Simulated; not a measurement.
# I(V) of Pd(100) / 1 layer LiF / Pd(100), part 2 of 2

How does Pd(100) / 1 layer LiF / Pd(100) conduct as the bias rises, and where does the voltage fall?

unnamed code; plane-wave DFT, PBE+D3(BJ), PAW files; relaxation of a short slab with its lowest layers held; PAW set soft_1 (the session's first sound run).

So far. Step 2 (Relaxing the junction's middle): The largest force component on a free atom ends at 0.025 eV/Å, under the tolerance of 0.03, after 7 steps.

## Step 3: Current against voltage

Bulk layers are now laid under and over the relaxed middle, so that the leads repeat exactly. The density is solved on a 7×7 mesh with one point along the slab's normal, since vacuum closes the cell; the transmission takes a finer 20×20 mesh, because tunnelling weighs small parts of the zone. The current is taken at 300 K, and the energy step of 0.036 eV resolves that Fermi function; the density is filled with the wider smearing of 0.1 eV, which the coarser mesh needs. The outer part of each lead acts as a reservoir.

This step: plane-wave DFT, PBE, PAW files; density and current solved under bias between two reservoirs (Landauer), middle relaxed in a short slab, bulk layers laid on; PAW set soft_1.

System of this step: Pd(100) / 1 layer LiF / Pd(100). The cell holds 27 atoms: 25 Pd, 1 F and 1 Li. Its edges and angles: a = 2.751 Å, b = 2.751 Å, c = 63.874 Å, α = 90.0°, β = 90.0°, γ = 90.0°. It derives from LiF and Pd. Regions: left lead, 13 atoms (13 Pd); barrier, 2 atoms (1 F and 1 Li); right lead, 12 atoms (12 Pd). Vacuum lies along c.

Contents of input.yaml:

```yaml
crystal:
  lattice:
    - [2.7505039575, 0.0, 0.0]
    - [0.0, 2.7505039575, 0.0]
    - [0.0, 0.0, 63.8736297358]
  atoms:
    - { symbol: Pd, position: [0.0, 0.0, 0.1095913921] }
    - { symbol: Pd, position: [0.5, 0.5, 0.1400405776] }
    - { symbol: Pd, position: [0.0, 0.0, 0.1704897631] }
    - { symbol: Pd, position: [0.5, 0.5, 0.2009389486] }
    - { symbol: Pd, position: [0.0, 0.0, 0.2313881341] }
    - { symbol: Pd, position: [0.5, 0.5, 0.2618373196] }
    - { symbol: Pd, position: [0.0, 0.0, 0.292286505] }
    - { symbol: Pd, position: [0.5, 0.5, 0.3227356905] }
    - { symbol: Pd, position: [0.0, 0.0, 0.353184876] }
    - { symbol: Pd, position: [0.5, 0.5, 0.3836340615] }
    - { symbol: Pd, position: [0.0, 0.0, 0.414083247] }
    - { symbol: Pd, position: [0.5, 0.5, 0.4445189823] }
    - { symbol: Pd, position: [0.0, 0.0, 0.4750219747] }
    - { symbol: F, position: [0.0, 0.0, 0.5152196028] }
    - { symbol: Li, position: [0.5, 0.5, 0.5152257931] }
    - { symbol: Pd, position: [0.0, 0.0, 0.5553739973] }
    - { symbol: Pd, position: [0.5, 0.5, 0.585916753] }
    - { symbol: Pd, position: [0.0, 0.0, 0.6163659385] }
    - { symbol: Pd, position: [0.5, 0.5, 0.646815124] }
    - { symbol: Pd, position: [0.0, 0.0, 0.6772643095] }
    - { symbol: Pd, position: [0.5, 0.5, 0.707713495] }
    - { symbol: Pd, position: [0.0, 0.0, 0.7381626804] }
    - { symbol: Pd, position: [0.5, 0.5, 0.7686118659] }
    - { symbol: Pd, position: [0.0, 0.0, 0.7990610514] }
    - { symbol: Pd, position: [0.5, 0.5, 0.8295102369] }
    - { symbol: Pd, position: [0.0, 0.0, 0.8599594224] }
    - { symbol: Pd, position: [0.5, 0.5, 0.8904086079] }
kpoints:
  mp_grid: { grid: [7, 7, 1] }
hamiltonian:
  xc: pbe
  pseudopotentials: { kind: paw, paw: { folder: soft_1 } }
scf:
  occupations: { method: fermi_dirac, width: 0.1 }
  max_iter: 80
output:
  current_voltage:
    leads: [[4, 6], [21, 23]]
    bias: [0.25, 0.5, 1.0]
    kmesh: [20, 20]
    de: 0.036
    electrode_ends: [12, 15]
  write_potential: true
  write_density: true
  volumetric_format: npy
  elf: true
```

On the command line:

```sh
dft run input.yaml --threads 4 --pin off --max-ram 15360MiB --backend cpu --events-out ev --progress --plain --runs-dir out
```

Numbers of over 12 decimals in the logs are rounded to 6 here.

The log of the run:

```text
[...]
Crystal: 27 atoms, lattice volume = 483.221 Å³
Basis set: ecut = 420 eV, 9657 PW (Γ)
Bands: 276, of which v1, the nominal top of the filled ones, is band 230 counted from 1 (229 counted from 0)
Symmetry: 8 space group operations
[...]
k-points: 10 of 49
[...]
SCF iter   1: F=—  HF=-175364.022728 eV  |F-HF|=—  |Δ(HF+E_count)|=         —  Δρ=1.45e-1  dr2=3.05e2  ethr=3.10e-3  ⟨swp⟩=5.8  Hψ=10361  notcnv=0  defer=86
[...]
SCF iter  14: F=-175336.549276 eV  HF=-175336.549276 eV  |F-HF|=5.71e-8  |Δ(HF+E_count)|=   7.80e-9  Δρ=1.73e-6  dr2=6.03e-8  ethr=2.17e-11  ⟨swp⟩=12.9  Hψ=10989  notcnv=0
SCF 1 converged in 14 iterations: F = -175336.549276 eV  dr2 = 6.03e-8
[...]
bias +0 V, iteration  1: dr2 3.66e-1 eV, mean Fermi level 14.1738 eV
bias +0 V, iteration  2: dr2 1.56e-2 eV, mean Fermi level 14.1715 eV
bias +0 V, iteration  3: dr2 8.18e-3 eV, mean Fermi level 14.1744 eV
bias +0 V, iteration  4: dr2 1.23e-3 eV, mean Fermi level 14.1728 eV
bias +0 V, iteration  5: dr2 3.01e-4 eV, mean Fermi level 14.1737 eV
bias +0 V, iteration  6: dr2 2.38e-5 eV, mean Fermi level 14.1737 eV
bias +0 V, iteration  7: dr2 6.26e-6 eV, mean Fermi level 14.1737 eV
bias +0 V, iteration  8: dr2 2.00e-6 eV, mean Fermi level 14.1736 eV
bias +0 V, iteration  9: dr2 2.67e-7 eV, mean Fermi level 14.1736 eV
bias +0 V, iteration 10: dr2 3.80e-8 eV, mean Fermi level 14.1736 eV
bias +0.25 V, iteration  1: dr2 7.14e2 eV, mean Fermi level 14.1863 eV
bias +0.25 V, iteration  2: dr2 1.06e2 eV, mean Fermi level 14.1701 eV
bias +0.25 V, iteration  3: dr2 1.77e-1 eV, mean Fermi level 14.1708 eV
bias +0.25 V, iteration  4: dr2 2.43e-2 eV, mean Fermi level 14.1691 eV
bias +0.25 V, iteration  5: dr2 2.88e-3 eV, mean Fermi level 14.1696 eV
bias +0.25 V, iteration  6: dr2 1.64e-4 eV, mean Fermi level 14.1693 eV
bias +0.25 V, iteration  7: dr2 4.39e-5 eV, mean Fermi level 14.1694 eV
bias +0.25 V, iteration  8: dr2 2.84e-5 eV, mean Fermi level 14.1693 eV
bias +0.25 V, iteration  9: dr2 4.09e-6 eV, mean Fermi level 14.1693 eV
bias +0.25 V, iteration 10: dr2 5.11e-7 eV, mean Fermi level 14.1693 eV
bias +0.25 V, iteration 11: dr2 1.77e-7 eV, mean Fermi level 14.1693 eV
bias +0.25 V, iteration 12: dr2 2.16e-8 eV, mean Fermi level 14.1693 eV
bias +0.5 V, iteration  1: dr2 2.14e-1 eV, mean Fermi level 14.1657 eV
bias +0.5 V, iteration  2: dr2 7.42e-2 eV, mean Fermi level 14.1653 eV
bias +0.5 V, iteration  3: dr2 2.55e-2 eV, mean Fermi level 14.1658 eV
bias +0.5 V, iteration  4: dr2 4.74e-3 eV, mean Fermi level 14.1659 eV
bias +0.5 V, iteration  5: dr2 5.06e-4 eV, mean Fermi level 14.1660 eV
bias +0.5 V, iteration  6: dr2 1.41e-4 eV, mean Fermi level 14.1660 eV
bias +0.5 V, iteration  7: dr2 1.06e-5 eV, mean Fermi level 14.1660 eV
bias +0.5 V, iteration  8: dr2 6.77e-6 eV, mean Fermi level 14.1660 eV
bias +0.5 V, iteration  9: dr2 1.61e-6 eV, mean Fermi level 14.1660 eV
bias +0.5 V, iteration 10: dr2 1.24e-6 eV, mean Fermi level 14.1660 eV
bias +0.5 V, iteration 11: dr2 1.35e-7 eV, mean Fermi level 14.1660 eV
bias +0.5 V, iteration 12: dr2 5.69e-8 eV, mean Fermi level 14.1660 eV
bias +1 V, iteration  1: dr2 5.49e-1 eV, mean Fermi level 14.1626 eV
bias +1 V, iteration  2: dr2 8.34e0 eV, mean Fermi level 14.1563 eV
bias +1 V, iteration  3: dr2 3.29e-1 eV, mean Fermi level 14.1598 eV
bias +1 V, iteration  4: dr2 9.49e-3 eV, mean Fermi level 14.1599 eV
bias +1 V, iteration  5: dr2 2.20e-2 eV, mean Fermi level 14.1602 eV
bias +1 V, iteration  6: dr2 1.35e-3 eV, mean Fermi level 14.1602 eV
[...]
bias +1 V, iteration 10: dr2 2.44e-5 eV, mean Fermi level 14.1599 eV
bias +1 V, iteration 11: dr2 4.49e-4 eV, mean Fermi level 14.1599 eV
bias +1 V, iteration 12: dr2 5.95e-5 eV, mean Fermi level 14.1599 eV
bias +1 V, iteration 13: dr2 1.74e-5 eV, mean Fermi level 14.1599 eV
bias +1 V, iteration 14: dr2 3.47e-6 eV, mean Fermi level 14.1599 eV
bias +1 V, iteration 15: dr2 2.82e-6 eV, mean Fermi level 14.1599 eV
bias +1 V, iteration 16: dr2 1.56e-6 eV, mean Fermi level 14.1599 eV
bias +1 V, iteration 17: dr2 2.16e-6 eV, mean Fermi level 14.1599 eV
bias +1 V, iteration 18: dr2 5.37e-7 eV, mean Fermi level 14.1599 eV
bias +1 V, iteration 19: dr2 2.83e-7 eV, mean Fermi level 14.1599 eV
bias +1 V, iteration 20: dr2 3.17e-7 eV, mean Fermi level 14.1599 eV
bias +1 V, iteration 21: dr2 2.66e-8 eV, mean Fermi level 14.1599 eV
transmission: 251 of 2508 steps passed
transmission: 506 of 2508 steps passed
[...]
transmission: 2574 of 2574 steps passed
[...]
SCF converged after 14 iterations
Free energy (F): -175336.549276 eV
[...]
Internal energy: -175334.949045 eV  (E = F + TS)
E sigma→0 (E₀):  -175335.749160 eV
Entropy (-TS):   -1.600231 eV (-59.268 meV/atom)
Fermi energy:    14.168690 eV
[...]
--- Band table (eV; the first three rows and the last of 10) ---
  k-point 0: bands = [... 226 lower, 13.8202, 13.9132, 13.9366, 14.0173, 14.0213, 14.0213, 14.0260, 14.0688, ... 42 higher]
  k-point 1: bands = [... 226 lower, 13.6135, 13.7038, 13.7512, 13.7830, 13.8224, 13.8813, 13.8817, 13.9192, ... 42 higher]
  k-point 2: bands = [... 226 lower, 13.7472, 13.8296, 13.8967, 13.9274, 13.9446, 14.0085, 14.0276, 14.0344, ... 42 higher]
  k-point 9: bands = [... 226 lower, 14.4657, 14.4676, 14.5171, 14.5190, 16.6019, 16.6345, 17.1450, 17.2403, ... 42 higher]
--- Current–voltage curve ---
  leads      : [4, 6] from 7.00 to 30.34 and [21, 23] from 35.47 to 56.87 Å, reservoirs outside 21.85 and 43.26
  electrodes : end at 30.34 and 35.47 Å
  density    : 312 bands, filled at a thermal energy of 1.000e-1 eV; current at 300 K
  bias (V)   current (A)   every other point   every other energy   edges, levels   drop (V)   electrons moved   misfit (meV)   iterations
        +0      0.0000e0            0.0000e0             0.0000e0        0.0000e0     +0.000            0.00e0           75.8   10
     +0.25     2.9553e-6           3.0364e-6            2.9639e-6       6.7606e-8     +0.235           3.11e-3           79.2   12
      +0.5     5.8674e-6           5.7001e-6            5.8668e-6       1.0256e-7     +0.475           6.31e-3           80.4   12
        +1     1.1917e-5           1.1723e-5            1.1931e-5       3.3102e-7     +0.950           1.29e-2           80.3   21
  At 0 V the conductance is 1.3827e-5 S, 1.8277e14 S/m².
```

It took 26 min on 4 threads of Arm Neoverse V1, shared host; peak memory 3.9 GiB; 83 min of CPU time.

Reading the cycles: dr2 is the Hartree energy of the density residual (eV), the measure of convergence; HF is the Harris–Foulkes estimate of the energy, which meets the free energy F at convergence.

Numbers from this step:

```yaml
free_energy: -175336.5493 eV
energy_at_zero_smearing: -175335.7492 eV
fermi_energy: 14.17 eV
conductance_at_0_v: 1.83e14 S/m²
conductance_at_0_v_per_cell: 0.1785 G₀
current_at_0p25_v: 2.96e-6 A
voltage_drop_at_0p25_v: 0.2347 V
current_at_0p5_v: 5.87e-6 A
voltage_drop_at_0p5_v: 0.4753 V
current_at_1_v: 1.19e-5 A
voltage_drop_at_1_v: 0.9503 V
cell_area: 7.565 Å²
i_v_at_the_lowest_positive_bias_per_cell: 0.1526 G₀
```

Cell area 7.565 Å². Table of current through one cell, I by bias:

```csv
bias (V),"current through one cell, I (μA)"
0.000,0
0.250,2.96
0.500,5.87
1.000,11.9
```

Curves for up to five of the biases; the window between the two Fermi levels is ±V/2. Transmission per spin, zone mean against energy, zero at the mean Fermi level; read off at these points:

```csv
energy (eV),0 V,0.25 V,0.5 V,1 V
-0.792,-,-,-,0.190
-0.684,-,-,-,0.202
-0.576,-,-,-,0.184
-0.468,-,-,0.326,0.151
-0.324,-,0.314,0.285,0.155
-0.216,0.358,0.270,0.171,0.177
-0.180,0.377,0.245,0.161,0.172
-0.108,0.305,0.174,0.160,0.188
0.000,0.175,0.149,0.139,0.169
0.108,0.135,0.125,0.155,0.168
0.216,0.125,0.127,0.121,0.142
0.324,-,0.121,0.122,0.140
0.468,-,-,0.118,0.117
0.576,-,-,-,0.115
0.684,-,-,-,0.111
0.792,-,-,-,0.110
```

The open channels of the leads at 0 V, zone mean by energy, zero at the Fermi level:

```csv
energy (eV),channels left,channels right
-0.288,2.31,2.31
-0.252,2.32,2.32
-0.216,2.42,2.39
-0.180,2.49,2.54
-0.144,2.38,2.44
-0.108,2.11,2.22
-0.072,1.86,1.96
-0.036,1.59,1.63
0.000,1.40,1.41
0.036,1.23,1.22
0.072,1.13,1.13
0.108,1.08,1.08
0.144,0.922,0.932
0.180,0.902,0.902
0.216,0.912,0.912
0.252,0.723,0.723
0.288,0.623,0.623
```

Hartree potential energy less that at 0 V, planar mean against z:

```csv
z (Å),0.25 V (eV),0.5 V (eV),1 V (eV)
0.0,-0.0045,-0.00808,-0.00977
2.5,0.0527,0.106,0.217
5.0,0.107,0.215,0.434
7.5,0.120,0.241,0.485
10.0,0.120,0.241,0.484
12.5,0.119,0.240,0.482
15.0,0.118,0.238,0.479
17.5,0.114,0.231,0.464
20.0,0.112,0.229,0.457
22.5,0.114,0.234,0.460
25.0,0.114,0.232,0.460
27.5,0.111,0.224,0.448
30.0,0.113,0.222,0.447
32.5,0.0249,0.0375,0.0713
35.0,-0.111,-0.231,-0.475
37.5,-0.120,-0.242,-0.494
40.0,-0.120,-0.243,-0.494
42.5,-0.121,-0.242,-0.489
45.0,-0.125,-0.250,-0.502
47.5,-0.125,-0.250,-0.501
50.0,-0.126,-0.251,-0.500
52.5,-0.128,-0.255,-0.508
55.0,-0.129,-0.257,-0.513
57.5,-0.130,-0.258,-0.515
60.0,-0.0929,-0.184,-0.360
62.5,-0.0359,-0.0706,-0.134
```

Valence density in the ca plane at fractional y = 0.000, with atoms of Pd and F within 0.2 Å of it. It is the smooth field of the valence electrons, not physical close to the nuclei.

Ten even steps from '0' (0 e/Å³) to '9' (15 e/Å³), each cell a mean:
```
00000026841000000377300014510002783000000048
00000002310000000132100001100001231000000013
00000000000000000000000000000000000000000000
00000000000000000000000000000000000000000000
00000000000000000000000000000000000000000000
00000001100000000011000000000000110000000001
00000015630000000255200002300002552000000026
00000038951000000499400016720003994100000159
```
Columns run along c (16.0 Å, from fractional 0.37 to 0.62 of the cell), rows up along a (2.8 Å). Atoms in or near the plane, at fractional coordinates: Pd at (0.41, 0.00), Pd at (0.48, 0.00), F at (0.52, 0.00), Pd at (0.56, 0.00), Pd at (0.62, 0.00).

ELF in the ca plane at fractional y = 0.000, with atoms of Pd and F within 0.2 Å of it. It is the smooth field of the valence electrons, not physical close to the nuclei.

Values, 5 rows by 16 columns, each cell a mean:
```
0.21 0.36 0.34 0.17 0.24 0.35 0.31 0.47 0.74 0.21 0.37 0.35 0.17 0.22 0.36 0.33
0.20 0.29 0.24 0.20 0.20 0.29 0.21 0.21 0.44 0.11 0.29 0.24 0.19 0.20 0.29 0.23
0.21 0.21 0.21 0.20 0.21 0.21 0.18 0.07 0.11 0.09 0.21 0.20 0.20 0.21 0.21 0.21
0.20 0.35 0.28 0.19 0.21 0.36 0.25 0.33 0.64 0.14 0.35 0.29 0.19 0.20 0.36 0.27
0.22 0.33 0.35 0.16 0.25 0.31 0.31 0.50 0.70 0.24 0.34 0.35 0.17 0.23 0.32 0.35
```
Columns run along c (16.0 Å, from fractional 0.39 to 0.64 of the cell), rows up along a (2.8 Å). Atoms in or near the plane, at fractional coordinates: Pd at (0.41, 0.00), Pd at (0.48, 0.00), F at (0.52, 0.00), Pd at (0.56, 0.00), Pd at (0.62, 0.00).

Electrostatic potential energy in the ca plane at fractional y = 0.000, with atoms of Pd and F within 0.2 Å of it. With pseudopotentials it is smooth inside the atoms' cores, unlike the true potential.

Values in eV, 5 rows by 16 columns, each cell a mean:
```
 13 -34 -13  17  11 -37  -7   8 -13  14 -32 -15  17  12 -36 -10
 15   2   9  16  15   1  11  17  15  17   3   9  16  15   2  10
 16  13  15  15  16  13  16  17  17  17  13  15  15  16  13  15
 15 -10   2  16  14 -12   6  15   8  16  -9   1  16  15 -12   4
 12 -41 -18  17  10 -45 -12   4 -22  13 -39 -21  17  11 -44 -15
```
Columns run along c (16.0 Å, from fractional 0.39 to 0.64 of the cell; values clipped at the 3rd and 97th percentile), rows up along a (2.8 Å). Atoms in or near the plane, at fractional coordinates: Pd at (0.41, 0.00), Pd at (0.48, 0.00), F at (0.52, 0.00), Pd at (0.56, 0.00), Pd at (0.62, 0.00).

The biased cycles converged, and the potential of a lead differs from one period to the next by at most 80 meV, more than the few hundredths of an eV wanted.

By hand: at 1 V the transmission averages 0.155 per spin between −V/2 and V/2, so I ≈ G0 T V = 7.748×10⁻⁵ S × 0.155 × 1 V = 1.2e-5 A, against 1.2e-5 A from the program's sum.

## Step 4: Differences of the sweep

This step: plane-wave DFT, PBE, PAW files; density and current solved under bias between two reservoirs (Landauer), differences of the sweep; PAW set soft_1.

dI/dV by differences against bias:

```csv
bias (V),dI/dV by differences (G0 a cell)
0.125,0.153
0.375,0.150
0.750,0.156
```

## Step 5: Summary of results

| Quantity | Value |
| --- | --- |
| conductance at 0 V | 1.8e14 S/m² |
| current density at 0.25 V | 3.91e13 A/m² |
| current density at 0.5 V | 7.76e13 A/m² |
| current density at 1 V | 1.58e14 A/m² |
| voltage drop at 1 V | 0.950 V |

In words: The junction passes 1.6e14 A/m² at 1 V and has a conductance of 1.8e14 S/m² at 0 V. With 0.18 G0 per surface cell the junction lies between tunnelling and contact. 95.0 % of the bias falls between the cuts in the two leads at 1 V, the rest at the reservoirs. I/V changes by a factor of 1.0 from 0.25 to 1 V: the curve is close to ohmic. The leads' potential fails to repeat by up to 80 meV, more than the few hundredths of an eV wanted. On every other k-point the current differs by up to 2.9 % (at 0.5 V), a sign, though no proof, that the mesh serves. So thin a layer is no tunnel barrier yet. The LiF is strained by -3.4 % in plane.

[Logs are printed without paths, hosts, clocks, repeated set-up lines and the standing remarks that a program may print on its own settings, such as how far it seeks lower states.]

[Hosts, paths, dates, database ids (printed as entryN), source tags and the programs' standing remarks are cut or masked in the printed files.]
